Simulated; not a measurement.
# H-type WSSe bilayer (3R stacking): dipole of the cell against applied field, fitted and tested on a withheld row

System: H-type WSSe bilayer (3R stacking), 2 Se, 2 W and 2 S in the cell. Cell as run: a = 3.220, b = 3.220, c = 27.464 Å, angles 90.0, 90.0, 120.0°, 6 atoms. From the study “H-type WSSe bilayer (3R stacking) in a perpendicular field”.

Method: plane-wave DFT, PBE-D3(BJ), built-in PAW; response to a field along the normal, atoms held. The program's warnings: xc potential rough in thin density. Semilocal functionals give gaps that are too small, and excitons are not included. Spin-orbit coupling is left out, which matters for the bands of elements this heavy.

The table, with one value held back:

| applied field (V/Å) | dipole of the cell (e·Å) |
| --- | --- |
| -0.4 | -0.2780 |
| -0.3 | -0.2247 |
| -0.2 | -0.1714 |
| -0.1 | ? |
| -0.05 | -0.0914 |
| 0 | -0.0648 |
| 0.05 | -0.0381 |
| 0.1 | -0.0114 |
| 0.2 | 0.0420 |
| 0.3 | 0.0955 |
| 0.4 | 0.1490 |

Fit the rows given and predict the dipole of the cell at applied field = -0.1 V/Å.

**Law.** In a weak field the induced dipole is proportional to the field, so the points should lie on a straight line whose intercept is the permanent dipole. In symbols, p = c0 + c1 F, with dipole of the cell in e·Å.

**Fit.** Least squares on 10 rows: the means are 0.01 for F and -0.05933 for the value; the sums about the means are Sxx = 0.594 and Sxy = 0.316998. So c1 = Sxy/Sxx = 0.533667 and c0 = -0.05933 − c1 × 0.01 = -0.064667.

| applied field (V/Å) | computed | fit | computed − fit |
| --- | --- | --- | --- |
| -0.4 | -0.2780 | -0.27813 | 0.00013 |
| -0.3 | -0.2247 | -0.22477 | 0.00007 |
| -0.2 | -0.1714 | -0.17140 | 0.00000 |
| -0.05 | -0.0914 | -0.09135 | -0.00005 |
| 0 | -0.0648 | -0.06467 | -0.00013 |
| 0.05 | -0.0381 | -0.03798 | -0.00012 |
| 0.1 | -0.0114 | -0.01130 | -0.00010 |
| 0.2 | 0.0420 | 0.04207 | -0.00007 |
| 0.3 | 0.0955 | 0.09543 | 0.00007 |
| 0.4 | 0.1490 | 0.14880 | 0.00020 |

The slope, 0.534 e Å²/V, is the response of the cell; times 14.40 eV Å it is a polarisability volume α of 7.68 Å³. Over the cell's area of 8.981 Å², 4πα/A = 10.8 Å, which in a slab model is d (1 − 1/ε).

**Prediction.** At applied field = -0.1 V/Å the law predicts -0.11803 e·Å. The computed value is -0.1181 e·Å, within one unit of its last digit of the prediction. The row lies between fitted rows, so this is an interpolation. The miss is of the size of the rounding of the printed values.

Wall times in the study that this comes from, which may hold more runs than are used here (PBE-D3(BJ), WSeS, 6 atoms, k-mesh 18×18×1, cutoff 420 eV), all on 4 threads of Arm Neoverse V1, shared host:

| run | runs | wall time |
| --- | --- | --- |
| SCF, bands and DOS | 1 | 21 s |
| SCF and bands | 10 | 22 to 24 s each |

[Hosts, paths, dates, database ids (printed as entryN), source tags and the programs' standing remarks are cut or masked in the printed files.]

[Maps of the electrostatic potential energy from the program leave out the sawtooth potential of an applied field or a dipole correction, so their vacuum need not be flat; planar profiles and work functions include it.]
